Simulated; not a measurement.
The system is linear In chain.

The cell holds 12 atoms: 12 In. Its edges and angles: a = 7.500 Å, b = 7.500 Å, c = 33.402 Å, α = 90.0°, β = 90.0°, γ = 90.0°. Vacuum lies along a and b. The structure's axis is c.

```xyz
12
Lattice="7.5000 0.0000 0.0000 0.0000 7.5000 0.0000 0.0000 0.0000 33.4017" Properties=species:S:1:pos:R:3
In    3.7500    3.7500    0.0000
In    3.7500    3.7500    2.6835
In    3.7500    3.7500    5.3669
In    3.7500    3.7500    8.0504
In    3.7500    3.7500   10.7339
In    3.7500    3.7500   13.4174
In    3.7500    3.7500   17.3008
In    3.7500    3.7500   19.9843
In    3.7500    3.7500   22.6678
In    3.7500    3.7500   25.3512
In    3.7500    3.7500   28.0347
In    3.7500    3.7500   30.7182
```

Computed with an electronic-structure code: DFT LDA, plane waves, PAW; transmission of a junction in a chain. Run with stretch of the bond 1.2 Å, cutoff 420 eV, 1×1×4 k-mesh, smearing width 0.05 eV.

Q: Predict the transmission against energy.

Each channel passes at most one electron wave, so a value between whole numbers means that at least one channel is partly reflected. The transmission at the Fermi level comes to 1.26.

Transmission, one spin against energy, zero at the Fermi level:

energy (eV), transmission, one spin and a bar:
```
   -2.000       0.38 ########
   -1.895       0.40 #########
   -1.790       0.42 #########
   -1.685       0.44 #########
   -1.615       0.45 ##########
   -1.510       0.46 ##########
   -1.475       0.46 ##########
   -1.405       0.44 ##########
   -1.300       0.00 
   -1.195       0.00 
   -1.090       0.00 
   -0.985       0.00 
   -0.915       0.00 
   -0.810       0.12 ###
   -0.705       0.25 #####
   -0.600       0.31 #######
   -0.495       0.36 ########
   -0.390       0.39 ########
   -0.285       0.44 ##########
   -0.215       0.61 #############
   -0.110       1.01 ######################
   -0.005       1.25 ###########################
    0.030       1.26 ###########################
    0.100       1.21 ##########################
    0.205       1.09 ########################
    0.310       1.01 ######################
    0.415       0.99 #####################
    0.485       0.98 #####################
    0.590       1.00 ######################
    0.695       1.03 ######################
    0.800       1.06 #######################
    0.905       1.10 ########################
    1.010       1.13 ########################
    1.115       1.16 #########################
    1.185       1.19 ##########################
    1.290       1.22 ##########################
    1.395       1.25 ###########################
    1.500       1.28 ############################
    1.605       1.32 ############################
    1.710       1.35 #############################
    1.815       1.37 ##############################
    1.885       1.39 ##############################
```

Cost of the run (SCF, transmission and DOS, LDA, In, 12 atoms, k-mesh 1×1×4, cutoff 420 eV): 1.9 min of wall time on 4 threads of AMD EPYC 7R43 (Zen 3), shared host.

[Logs are printed without paths, hosts, clocks, repeated set-up lines and the standing remarks that a program may print on its own settings, such as how far it seeks lower states.]

[Hosts, paths, dates, database ids (printed as entryN), source tags and the programs' standing remarks are cut or masked in the printed files.]
